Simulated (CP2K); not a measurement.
## Core excitations of allylamine

Wanted: line positions and strengths at the C K edge of allylamine.

Calculated with CP2K 2026.2; linear-response TDDFT with core-valence separation, all-electron GAPW.

## 1. Starting point

Bond lengths: C1–C2 1.340 Å, C2–C3 1.493 Å, C3–N4 1.454 Å, C1–H5 1.085 Å, C1–H6 1.086 Å, C2–H7 1.088 Å, C3–H8 1.095 Å, C3–H9 1.096 Å, N4–H10 1.019 Å, N4–H11 1.018 Å. Angles: C1–C2–C3 124.7°, C1–C2–H7 119.0°, C3–C2–H7 116.3°, C2–C1–H5 121.8°, C2–C1–H6 120.6°, H5–C1–H6 117.6°, C2–C3–N4 109.3°, C2–C3–H8 109.1°, C2–C3–H9 111.6°, N4–C3–H8 109.4°, N4–C3–H9 109.7°, H8–C3–H9 107.6°, C3–N4–H10 108.6°, C3–N4–H11 109.0°.

## 2. Geometry

The start structure is a rough guess, built from the bonding pattern.

The input, run.inp:

```
&GLOBAL
  PROJECT mol
  RUN_TYPE GEO_OPT
  PRINT_LEVEL LOW
  PREFERRED_DIAG_LIBRARY SCALAPACK
&END GLOBAL
&MOTION
  &GEO_OPT
    OPTIMIZER BFGS
    MAX_ITER 60
    MAX_FORCE 6.0E-4
    MAX_DR 6.0E-3
    RMS_DR 3.0E-3
  &END GEO_OPT
&END MOTION
&FORCE_EVAL
  &DFT
    BASIS_SET_FILE_NAME BASIS_MOLOPT_UZH
    POTENTIAL_FILE_NAME POTENTIAL_UZH
    CHARGE 0
    &MGRID
      CUTOFF 320
      REL_CUTOFF 40
    &END MGRID
    &SCF
      EPS_SCF 1.0E-6
      MAX_SCF 60
    &END SCF
    &XC
      &XC_FUNCTIONAL PBE
      &END XC_FUNCTIONAL
    &END XC
  &END DFT
  &SUBSYS
    &CELL
      ABC 13 13 13
      PERIODIC XYZ
    &END CELL
    &TOPOLOGY
      &CENTER_COORDINATES
      &END CENTER_COORDINATES
    &END TOPOLOGY
    &COORD
      C     1.798600   -0.048100    0.182400
      C     0.623400    0.579800    0.042100
      C    -0.605900   -0.038100   -0.537600
      N    -1.681800    0.022900    0.438600
      H     1.935300   -1.081000   -0.121000
      H     2.652500    0.467500    0.611000
      H     0.538900    1.617500    0.359000
      H    -0.898000    0.517200   -1.434900
      H    -0.433500   -1.078900   -0.832900
      H    -1.419400   -0.538900    1.247500
      H    -2.510100   -0.420100    0.045900
    &END COORD
    &KIND C
      BASIS_SET TZV2P-MOLOPT-PBE-GTH-q4
      POTENTIAL GTH-PBE-q4
    &END KIND
    &KIND N
      BASIS_SET TZV2P-MOLOPT-PBE-GTH-q5
      POTENTIAL GTH-PBE-q5
    &END KIND
    &KIND H
      BASIS_SET TZV2P-MOLOPT-PBE-GTH-q1
      POTENTIAL GTH-PBE-q1
    &END KIND
  &END SUBSYS
&END FORCE_EVAL
```

Run with:

```console
$ OMP_NUM_THREADS=2 cp2k.psmp -i run.inp -o run.out
```

Numbers of over 12 decimals in the logs are rounded to 6 here.

What it wrote:

```text
 [... set-up and first SCF ...]
    14 DIIS/Diag.  0.53E-06    1.2     0.00000061       -31.1449179882 -1.13E-11
  *** SCF run converged in    14 steps ***
  Electronic density on regular grids:        -24.0000000000       -0.0000000000
  Core density on regular grids:               23.9999999983       -0.0000000017
  Total charge density on r-space grids:       -0.0000000017
  Total charge density g-space grids:          -0.0000000017
  Overlap energy of the core charge distribution:               2.58761e-06
[...]
Total charge density on r-space grids:       -0.0000000013
  Total charge density g-space grids:          -0.0000000013
  Overlap energy of the core charge distribution:               2.34729e-06
  Self energy of the core charge distribution:                -74.686783
  Core Hamiltonian energy:                                     23.319055
  Hartree energy:                                              30.472753
  Exchange-correlation energy:                                -10.251957
  Total energy:                                               -31.146931
 ENERGY| Total FORCE_EVAL ( QS ) energy [hartree]            -31.146931
```

Wall time 3.5 min (2 threads of Arm Neoverse V2, shared host); peak memory 1.2 GiB.

The optimisation converged. Bond lengths (Å): C1–C2 1.337, C2–C3 1.501, C3–N4 1.475, C–H 1.090 to 1.107, N–H 1.021.

## 3. C K edge, PBEh(45%), aug-cc-pVDZ

One atom of each bonding pattern is excited: C1 (bonded to C and 2 H), C2 (bonded to 2 C and H) and C3 (bonded to C, N and 2 H).

The input, run.inp:

```
&GLOBAL
  PROJECT mol
  RUN_TYPE ENERGY
  PRINT_LEVEL LOW
  PREFERRED_DIAG_LIBRARY SCALAPACK
&END GLOBAL
&FORCE_EVAL
  &DFT
    BASIS_SET_FILE_NAME EMSL_BASIS_SETS
    POTENTIAL_FILE_NAME POTENTIAL
    AUTO_BASIS RI_XAS MEDIUM
    CHARGE 0
    &MGRID
      CUTOFF 300
      REL_CUTOFF 50
      NGRIDS 5
    &END MGRID
    &QS
      METHOD GAPW
    &END QS
    &POISSON
      PERIODIC NONE
      PSOLVER WAVELET
    &END POISSON
    &SCF
      SCF_GUESS ATOMIC
      EPS_SCF 1.0E-07
      MAX_SCF 60
    &END SCF
    &XC
      &XC_FUNCTIONAL
        &HYB_GGA_XC_PBEH
          _BETA 0.45
        &END HYB_GGA_XC_PBEH
      &END XC_FUNCTIONAL
      &HF
        FRACTION 0.45
        &MEMORY
          MAX_MEMORY 3600
        &END MEMORY
      &END HF
    &END XC
    &XAS_TDP
      &DONOR_STATES
        DEFINE_EXCITED BY_INDEX
        ATOM_LIST 1 2 3
        STATE_TYPES 1s 1s 1s
        N_SEARCH 4
        LOCALIZE
      &END DONOR_STATES
      TAMM_DANCOFF T
      N_EXCITED 30
      GRID C 150 200
      &KERNEL
        RI_REGION 3
        &XC_FUNCTIONAL
          &HYB_GGA_XC_PBEH
            _BETA 0.45
          &END HYB_GGA_XC_PBEH
        &END XC_FUNCTIONAL
        &EXACT_EXCHANGE
          FRACTION 0.45
        &END EXACT_EXCHANGE
      &END KERNEL
    &END XAS_TDP
    &LOCALIZE
    &END LOCALIZE
  &END DFT
  &SUBSYS
    &CELL
      ABC 14 14 14
      PERIODIC NONE
    &END CELL
    &TOPOLOGY
      &CENTER_COORDINATES
      &END CENTER_COORDINATES
    &END TOPOLOGY
    &COORD
      C     1.823532   -0.021325    0.168867
      C     0.633843    0.576000    0.048100
      C    -0.593543   -0.075229   -0.520245
      N    -1.705245    0.012508    0.445089
      H     1.974989   -1.054181   -0.152647
      H     2.685424    0.499478    0.585961
      H     0.498900    1.605815    0.391275
      H    -0.907321    0.476811   -1.421843
      H    -0.345911   -1.104242   -0.844066
      H    -1.500274   -0.560081    1.266004
      H    -2.564394   -0.355552    0.033505
    &END COORD
    &KIND C
      BASIS_SET aug-cc-pVDZ
      POTENTIAL ALL
    &END KIND
    &KIND N
      BASIS_SET aug-cc-pVDZ
      POTENTIAL ALL
    &END KIND
    &KIND H
      BASIS_SET aug-cc-pVDZ
      POTENTIAL ALL
    &END KIND
  &END SUBSYS
&END FORCE_EVAL
```

What it wrote:

```text
[banner, memory and clock lines left out]
 [... set-up lines ...]
 [... banner ...]
 TOTAL NUMBERS AND MAXIMUM NUMBERS
  Total number of            - Atomic kinds:                                   3
                             - Atoms:                                         11
                             - Shell sets:                                    67
                             - Shells:                                        71
                             - Primitive Cartesian functions:                117
                             - Cartesian basis functions:                    163
                             - Spherical basis functions:                    155
  Maximum angular momentum of the orbital basis functions:                     2
 SCF PARAMETERS         Density guess:                                    ATOMIC
                        max_scf:                                              60
                        max_scf_history:                                       0
                        max_diis:                                              4
                        eps_scf:                                        1.00E-07
                        eps_scf_history:                                0.00E+00
                        eps_diis:                                       1.00E-01
                        eps_eigval:                                     1.00E-05
                        level_shift [a.u.]:                             0.000000
                        Mixing method:                           DIRECT_P_MIXING
                        No outer SCF
 Extrapolation method: initial_guess
 Number of electrons:                                                         32
 Number of occupied orbitals:                                                 16
 Number of molecular orbitals:                                                16
 Number of orbital functions:                                                155
 Number of independent orbital functions:                                    155
 SCF WAVEFUNCTION OPTIMIZATION
  Step     Update method      Time    Convergence         Total energy    Change
     1 P_Mix/Diag. 0.40E+00    8.4     0.71961420      -173.9930556067 -1.74E+02
     2 P_Mix/Diag. 0.40E+00    2.8     0.27246290      -173.4704486650  5.23E-01
     3 P_Mix/Diag. 0.40E+00    2.8     0.14765576      -173.2547176129  2.16E-01
     4 P_Mix/Diag. 0.40E+00    2.8     0.08962750      -173.1637001252  9.10E-02
     5 DIIS/Diag.  0.57E-02    2.8     0.08752929      -173.1233858013  4.03E-02
     6 DIIS/Diag.  0.18E-02    2.8     0.00084711      -173.0840010085  3.94E-02
     7 DIIS/Diag.  0.16E-02    2.8     0.00457791      -173.0840034090 -2.40E-06
     8 DIIS/Diag.  0.92E-03    2.8     0.00346689      -173.0840114874 -8.08E-06
     9 DIIS/Diag.  0.15E-03    2.8     0.00056457      -173.0840136468 -2.16E-06
    10 DIIS/Diag.  0.54E-04    2.7     0.00002235      -173.0840137039 -5.71E-08
    11 DIIS/Diag.  0.14E-04    2.8     0.00000710      -173.0840137063 -2.44E-09
    12 DIIS/Diag.  0.67E-05    2.7     0.00000529      -173.0840137065 -1.46E-10
    13 DIIS/Diag.  0.18E-05    2.7     0.00000212      -173.0840137065 -2.53E-11
    14 DIIS/Diag.  0.10E-05    2.7     0.00000055      -173.0840137065 -3.64E-12
    15 DIIS/Diag.  0.45E-06    2.7     0.00000029      -173.0840137065 -3.41E-13
    16 DIIS/Diag.  0.14E-06    2.7     0.00000008      -173.0840137065 -1.71E-13
  *** SCF run converged in    16 steps ***
  Electronic density on regular grids:        -24.4881068266        7.5118931734
  Core density on regular grids:               32.0000000000       -0.0000000000
  Hard and soft densities (Lebedev):         -166.1812814266     -158.6693880495
  Total Rho_soft + Rho1_hard - Rho1_soft      -32.0000002036
  Total charge density (r-space):              -0.0000002036
  Total Rho_soft + Rho0_soft (g-space):        -0.0000002566
  Overlap energy of the core charge distribution:               8.45834e-06
  Self energy of the core charge distribution:               -145.011134
  Core Hamiltonian energy:                                    -25.963983
  Hartree energy:                                              56.076969
  Exchange-correlation energy:                                 -6.232974
  Hartree-Fock Exchange energy:                               -11.070142
  GAPW| Exc from hard and soft atomic rho1:                    -8.269967
  GAPW| local Eh = 1 center integrals:                        -32.612792
  Total energy:                                              -173.084014
  !===========================================================================!
  !                              XAS TDP                                      !
  !    Starting TDDFPT driven X-rays absorption spectroscopy calculations     !
  !===========================================================================!
  # Create and initialize the XAS_TDP environment
 LOCALIZE| The spread relative to a set of orbitals is computed
 LOCALIZE| Orbitals to be localized: Those with index between          1 and        4
 LOCALIZE| Spread defined by the Berry phase operator
 LOCALIZE| Optimal unitary transformation generated by Jacobi algorithm
  XAS_TDP| Reference calculation: Restricted Closed-Shell Kohn-Sham
  XAS_TDP| Tamm-Dancoff Approximation (TDA): On
  XAS_TDP| Transition Dipole Representation: VELOCITY
  XAS_TDP| EPS_PGF_XAS: 1.0E-05 (= EPS_PGF_ORB)
  XAS_TDP| EPS_FILTER: 1.0E-10
  XAS_TDP| Radial Grid(s) Info: Kind,  na,  nr
                                   C, 150, 200
  XAS_TDP| RI Region's Radius:  3.00 Ang
  XAS_TDP| XC Kernel Functional(s) used for the kernel:
 [... set-up lines ...]
  XAS_TDP| Exact Exchange Kernel: Yes
  EXACT_EXCHANGE| Scale: 0.450
  EXACT_EXCHANGE| Potential : Coulomb
  EXACT_EXCHANGE| EPS_SCREENING: 1.0E-08
  XAS_TDP| Overlap matrix occupation:  1.00
  # Localizing core orbitals for better identification
    Spread Functional     sum_in -w_i ln(|z_in|^2)    sum_in w_i(1-|z_in|^2)
                          sum_in w_i(1-|z_in|^2)/n
    Initial Spread (Berry) :                 0.4175743851        0.4171349562
                                             0.1042837391
    Localization by iterative Jacobi rotation
    Localization  for spin   1 converged in      2 iterations
    Spread Functional     sum_in -w_i ln(|z_in|^2)    sum_in w_i(1-|z_in|^2)
                          sum_in w_i(1-|z_in|^2)/n
    Total Spread (Berry) :                   0.3661551362        0.3658348934
                                             0.0914587233
  # Diagonalize localized MOs wrt the KS matrix in the subspace of each excited
    atom for better donor state identification.
  # Assign the relevant subset of the    4  lowest energy MOs to excited atoms
                    Associated    Associated        Distance to   MO spread (Ang^2)
  Spin  MO index    atom index     atom kind    MO center (Ang)   -w_i ln(|z_ij|^2)
     1         2             3             C          3.223E-05           2.755E-02
     1         3             2             C          1.109E-05           2.756E-02
     1         4             1             C          5.392E-06           2.757E-02
  # Integrating the xc kernel on the atomic grids ...
      Excited atom, natoms in RI_REGION:
                 1                    7
                 2                   10
                 3                   10
  # Computing the RI 3-center Coulomb integrals ...
  # Computing the RI 3-center Exchange integrals for batch    1(/   2) of 2 atoms of kind: C
  # Start of calculations for donor state of type 1s for atom   2 of kind C
    The following localized MO(s) have been associated with the donor state(s)
    based on the overlap with the components of a minimal STO basis:
                                             Spin   MO index     overlap(sum)
                                                1          3          0.98729
    The next best overlap for spin 1 is 0.00000 for MO with index    1
    Mulliken population analysis retricted to the associated MO(s) yields:
                                                  Spin  MO index     charge
                                                     1         3      0.987
    Calculations done:
    First singlet XAS excitation energy (eV):                281.081508
  # Start of calculations for donor state of type 1s for atom   3 of kind C
    The following localized MO(s) have been associated with the donor state(s)
    based on the overlap with the components of a minimal STO basis:
                                             Spin   MO index     overlap(sum)
                                                1          2          0.98957
    The next best overlap for spin 1 is 0.00000 for MO with index    1
    Mulliken population analysis retricted to the associated MO(s) yields:
                                                  Spin  MO index     charge
                                                     1         2      0.989
    Calculations done:
    First singlet XAS excitation energy (eV):                284.133656
  # Computing the RI 3-center Exchange integrals for batch    2(/   2) of 1 atoms of kind: C
  # Start of calculations for donor state of type 1s for atom   1 of kind C
    The following localized MO(s) have been associated with the donor state(s)
    based on the overlap with the components of a minimal STO basis:
                                             Spin   MO index     overlap(sum)
                                                1          4          0.98812
    The next best overlap for spin 1 is 0.00000 for MO with index    1
    Mulliken population analysis retricted to the associated MO(s) yields:
                                                  Spin  MO index     charge
                                                     1         4      0.988
    Calculations done:
    First singlet XAS excitation energy (eV):                281.017978
  !===========================================================================!
  !     End of TDDFPT driven X-rays absorption spectroscopy calculations      !
  !===========================================================================!
 ENERGY| Total FORCE_EVAL ( QS ) energy [hartree]           -173.084014
```

Run time: 62 s. Hardware: 2 threads; peak memory 1.9 GiB; 1.7 min of CPU time.

155 basis functions. The leading line of an atom is its first one with 35 % of the strongest within 2.5 eV of its lowest line over the strength cut. The first lines with a strength over 0.0015, states within 0.01 eV together:

```tsv
atom	energy (eV)	states	strength, one atom
C1 (bonded to C and 2 H)	281.02	1	0.0500
	283.94	1	0.0055
	284.38	1	0.0163
	285.05	1	0.0025
	285.55	1	0.0036
	286.00	1	0.0039
	286.09	1	0.0052
C2 (bonded to 2 C and H)	281.08	1	0.0546
	284.32	1	0.0090
	284.74	1	0.0031
	285.99	1	0.0018
	286.19	1	0.0025
	286.48	1	0.0026
	286.52	1	0.0021
C3 (bonded to C, N and 2 H)	284.13	1	0.0073
	284.69	1	0.0076
	285.16	1	0.0185
	285.50	1	0.0047
	286.42	1	0.0034
	286.45	1	0.0059
	286.75	1	0.0033
```

On this uncorrected scale the thresholds (GW2X ionisation energy less its shift, from the run below) lie at C1 285.8, C2 286.0 and C3 286.6 eV; lines above them are discretised continuum.

Broadened with Gaussians of full width 0.5 eV, alike atoms added (oscillator strength per eV; rows of zeros left out):

```tsv
E (eV)	sum	C1	C2	C3
280.50	0.007	0.005	0.002	0.000
280.75	0.073	0.043	0.031	0.000
281.00	0.188	0.093	0.095	0.000
281.25	0.127	0.052	0.075	0.000
281.50	0.022	0.007	0.015	0.000
281.75	0.001	0.000	0.001	0.000
283.50	0.001	0.001	0.000	0.000
283.75	0.011	0.007	0.000	0.003
284.00	0.033	0.016	0.005	0.011
284.25	0.059	0.029	0.016	0.013
284.50	0.055	0.027	0.015	0.013
284.75	0.038	0.010	0.009	0.019
285.00	0.044	0.007	0.006	0.031
285.25	0.045	0.006	0.003	0.036
285.50	0.029	0.009	0.001	0.019
285.75	0.023	0.013	0.004	0.006
286.00	0.030	0.019	0.008	0.003
286.25	0.041	0.017	0.011	0.012
286.50	0.053	0.020	0.013	0.021
286.75	0.061	0.026	0.017	0.018
287.00	0.058	0.021	0.023	0.015
287.25	0.056	0.010	0.016	0.031
287.50	0.081	0.004	0.014	0.064
287.75	0.083	0.004	0.010	0.069
288.00	0.065	0.006	0.010	0.049
288.25	0.055	0.005	0.015	0.035
288.50	0.038	0.002	0.009	0.027
288.75	0.027	0.001	0.006	0.020
289.00	0.022	0.004	0.008	0.010
289.25	0.023	0.007	0.011	0.005
289.50	0.032	0.006	0.016	0.011
289.75	0.035	0.003	0.013	0.018
290.00	0.031	0.003	0.007	0.021
290.25	0.034	0.007	0.007	0.020
290.50	0.022	0.007	0.004	0.012
290.75	0.011	0.003	0.001	0.006
291.00	0.014	0.003	0.004	0.007
291.25	0.022	0.003	0.012	0.007
```

(Part 1 of 3 ends here.)

[Banner, clock and machine lines of the logs are left out without a mark of their own.]

[Logs are printed without paths, hosts, clocks, repeated set-up lines and the standing remarks that a program may print on its own settings, such as how far it seeks lower states.]

[Hosts, paths, dates, database ids (printed as entryN), source tags and the programs' standing remarks are cut or masked in the printed files.]
